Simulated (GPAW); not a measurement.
# The basis that the transmission of BN in line between two Sc chains needs, part 2 of 2

Aim: T(E), conductance and thermopower of BN in line between two Sc chains, and what cheaper settings cost in accuracy.

GPAW 26.7.0; GPAW LCAO, PAW setups; Landauer transmission from Green's functions with principal layers (ASE), zero bias.

So far, transmission at the Fermi level (one spin): step 2 (GPAW, dzp, PBE, GPAW) 1.36; step 3 (basis szp(dzp), PBE, GPAW) 1.52; step 4 (basis sz(dzp), PBE, GPAW) 1.57; step 5 (revPBE) 1.36.

### 8. K-points along the lead 40: lead_nz = 40 (continued)

One spin. Table of transmission, zone mean by energy, zero at the Fermi level:

energy (eV), transmission, zone mean and a bar:
```
    -2.00       0.03 #
    -1.90       0.03 #
    -1.80       0.03 #
    -1.70       0.04 #
    -1.55       0.04 #
    -1.45       0.04 #
    -1.35       0.04 #
    -1.25       0.03 #
    -1.15       0.03 #
    -1.05       0.03 #
    -0.90       0.02 
    -0.80       0.02 
    -0.70       0.02 
    -0.60       0.01 
    -0.50       0.01 
    -0.40       0.01 
    -0.25       0.99 #####################
    -0.15       1.15 #########################
    -0.05       1.30 ############################
     0.00       1.36 #############################
     0.05       1.39 ##############################
     0.15       1.35 #############################
     0.25       1.23 ###########################
     0.40       1.14 #########################
     0.50       1.21 ##########################
     0.60       1.29 ############################
     0.70       0.04 #
     0.80       0.04 #
     0.90       0.05 #
     1.05       0.05 #
     1.15       0.05 #
     1.25       0.05 #
     1.35       0.05 #
     1.45       0.05 #
     1.55       0.05 #
     1.70       0.03 #
     1.80       0.04 #
     1.90       0.03 
     2.00       0.01
```

Not self-consistent under bias; the bias window is split evenly. Current through one cell, from the zero-bias transmission against bias:

| bias (V) | current through one cell, from the zero-bias transmission (μA) |
| --- | --- |
| 0.100 | 10.2 |
| 0.200 | 20.3 |
| 0.500 | 48.1 |
| 1.000 | 79.0 |
| 1.500 | 90.8 |
| 2.000 | 92.3 |

Transmission of the three most open eigenchannels against energy, zero at the Fermi level:

| energy (eV) | channel 1 | channel 2 | channel 3 |
| --- | --- | --- | --- |
| -2.00 | 0.0322 | 0 | 0 |
| -1.90 | 0.0333 | 0 | 0 |
| -1.80 | 0.0345 | 0 | 0 |
| -1.70 | 0.0356 | 0 | 0 |
| -1.55 | 0.0367 | 0 | 0 |
| -1.45 | 0.0367 | 0 | 0 |
| -1.35 | 0.0361 | 0 | 0 |
| -1.25 | 0.0346 | 0 | 0 |
| -1.15 | 0.0324 | 0 | 0 |
| -1.05 | 0.0294 | 1.0e-12 | 0 |
| -0.90 | 0.0244 | 1.0e-12 | 0 |
| -0.80 | 0.0206 | 1.1e-12 | 0 |
| -0.70 | 0.0167 | 1.2e-12 | 0 |
| -0.60 | 0.0128 | 1.3e-12 | 0 |
| -0.50 | 0.00918 | 1.5e-12 | 0 |
| -0.40 | 0.00586 | 8.6e-11 | 8.6e-11 |
| -0.25 | 0.492 | 0.492 | 0.00185 |
| -0.15 | 0.575 | 0.575 | 2.6e-4 |
| -0.05 | 0.648 | 0.648 | 3.5e-4 |
| 0.00 | 0.673 | 0.673 | 0.0141 |
| 0.05 | 0.683 | 0.683 | 0.0187 |
| 0.15 | 0.659 | 0.659 | 0.0207 |
| 0.25 | 0.600 | 0.600 | 0.0226 |
| 0.40 | 0.552 | 0.552 | 0.0246 |
| 0.50 | 0.589 | 0.589 | 0.0261 |
| 0.60 | 0.628 | 0.628 | 0.0281 |
| 0.70 | 0.0306 | 0.00894 | 5.6e-4 |
| 0.80 | 0.0331 | 0.00902 | 5.1e-4 |
| 0.90 | 0.0355 | 0.00916 | 2.8e-4 |
| 1.05 | 0.0384 | 0.00953 | 7.3e-5 |
| 1.15 | 0.0397 | 0.00987 | 4.7e-5 |
| 1.25 | 0.0406 | 0.0102 | 3.3e-5 |
| 1.35 | 0.0407 | 0.0105 | 2.5e-5 |
| 1.45 | 0.0397 | 0.0105 | 2.0e-6 |
| 1.55 | 0.0372 | 0.0100 | 0 |
| 1.70 | 0.0298 | 0.00517 | 0 |
| 1.80 | 0.0372 | 2.5e-10 | 1.1e-12 |
| 1.90 | 0.0267 | 3.1e-11 | 1.4e-12 |
| 2.00 | 0.0129 | 3.4e-11 | 1.5e-12 |

The conductance equals that of the dzp run to 0.2 %.

### 9. Another change of settings

A last run, with other settings again.

The input, run.py:

```python
import json
import numpy as np
from ase import Atoms
from ase.transport.calculators import TransportCalculator
from gpaw import GPAW, FermiDirac
from gpaw.lcao.tools import get_lcao_hamiltonian
from scipy.linalg import eigh

# The junction with lead layers at both ends, along the third cell vector
device = Atoms(
    ['Sc', 'Sc', 'Sc', 'Sc', 'Sc', 'Sc', 'B', 'N', 'Sc', 'Sc', 'Sc', 'Sc', 'Sc', 'Sc'],
    positions=[
        [4.50000, 4.50000, 1.40000],
        [4.50000, 4.50000, 4.20000],
        [4.50000, 4.50000, 7.00000],
        [4.50000, 4.50000, 9.80000],
        [4.50000, 4.50000, 12.60000],
        [4.50000, 4.50000, 15.40000],
        [4.50000, 4.50000, 17.51380],
        [4.50000, 4.50000, 18.79380],
        [4.50000, 4.50000, 20.70260],
        [4.50000, 4.50000, 23.50260],
        [4.50000, 4.50000, 26.30260],
        [4.50000, 4.50000, 29.10260],
        [4.50000, 4.50000, 31.90260],
        [4.50000, 4.50000, 34.70260]],
    cell=[[9.0, 0.0, 0.0], [0.0, 9.0, 0.0], [0.0, 0.0, 36.1026]],
    pbc=True)

# One principal layer of the lead: the first 4 atoms of the device
lead = Atoms(
    ['Sc', 'Sc', 'Sc', 'Sc'],
    positions=[
        [4.50000, 4.50000, 1.40000],
        [4.50000, 4.50000, 4.20000],
        [4.50000, 4.50000, 7.00000],
        [4.50000, 4.50000, 9.80000]],
    cell=[[9.0, 0.0, 0.0], [0.0, 9.0, 0.0], [0.0, 0.0, 11.2]],
    pbc=True)

settings = dict(mode='lcao', basis='tzp', xc='PBE', h=0.18,
                occupations=FermiDirac(0.1), maxiter=100,
                mixer=dict(beta=0.1, nmaxold=8, weight=100.0),
                convergence=dict(density=0.0001))
energies = np.arange(-2, 2 + 1e-9, 0.05)
eta = 0.0001
n1, n2 = 1, 1
# k and -k transmit alike, so half of the mesh across the current serves
mesh = [(i, j) for i in range(n1) for j in range(n2) if (i, j) <= (-i % n1, -j % n2)]
weights = np.array([1 if (i, j) == (-i % n1, -j % n2) else 2 for i, j in mesh]) / (n1 * n2)

# [... helper functions left out ...]
fermi_lead = ground_state(lead, (1, 1, 10), 'lead.txt')
fermi_device = ground_state(device, (1, 1, 2), 'device.txt')
# [... loop over the mesh left out, but for ...]
        # Shift the lead onto the potential of the device's first layer
        shift = ((H[:, 0, 0] - H0[:, 0, 0]) / S0[0, 0]).real.mean()
# [...]
kT = 8.617333e-5 * 500
bias = [0.1, 0.2, 0.5, 1.0, 1.5, 2.0]
# [... integrals and printing left out ...]
```

Launch:

```bash
OMP_NUM_THREADS=1 OPENBLAS_NUM_THREADS=1 python run.py
```

The job ended after 0.89 s (1 thread of Arm Neoverse V1, shared host; peak memory 0.1 GiB).

The input was rejected at the start.

The program's message: “FileNotFoundError: Could not find required basis set file "Sc.tzp.basis".”

The change that led to it: basis = "tzp".

### 10. Results

```yaml
conductance: 1.33 G₀
transmission_at_the_fermi_level_mean_of_the_spins: 1.36
```

In words: In the dzp basis the junction conducts 1.33 G₀ at 500 K, with T = 1.36 a spin at the Fermi level; no smaller basis tried comes within 10 % of that conductance. At the Fermi level the three most open eigenchannels pass 0.67, 0.67 and 0.014. Measured against the first run (dzp), the nearest curve is that of dzp-revPBE (r.m.s. 0.031) and the farthest that of sz (0.28). Over the compared runs wall time goes from 214 s (sz) to 362 s (dzp-revPBE), on a shared host. The geometry was built from estimated bond lengths and not relaxed, so the numbers describe this model structure. The run had no spin polarisation, so a magnetic state, which chains and small molecules with open shells often have, wasn't tested. An evenly spaced straight chain is an idealisation: free chains tend to dimerise, zigzag or, where a band edge lies near the Fermi level, turn magnetic. The currents use the zero-bias T(E) throughout, which holds only while the bias is small against the distance to the nearest feature. The thermopower isn't quoted: it samples T(E) farther from the Fermi level than the conductance does, and the energy grid wasn't tested for it.

[Logs are printed without paths, hosts, clocks, repeated set-up lines and the standing remarks that a program may print on its own settings, such as how far it seeks lower states.]

[Hosts, paths, dates, database ids (printed as entryN), source tags and the programs' standing remarks are cut or masked in the printed files.]
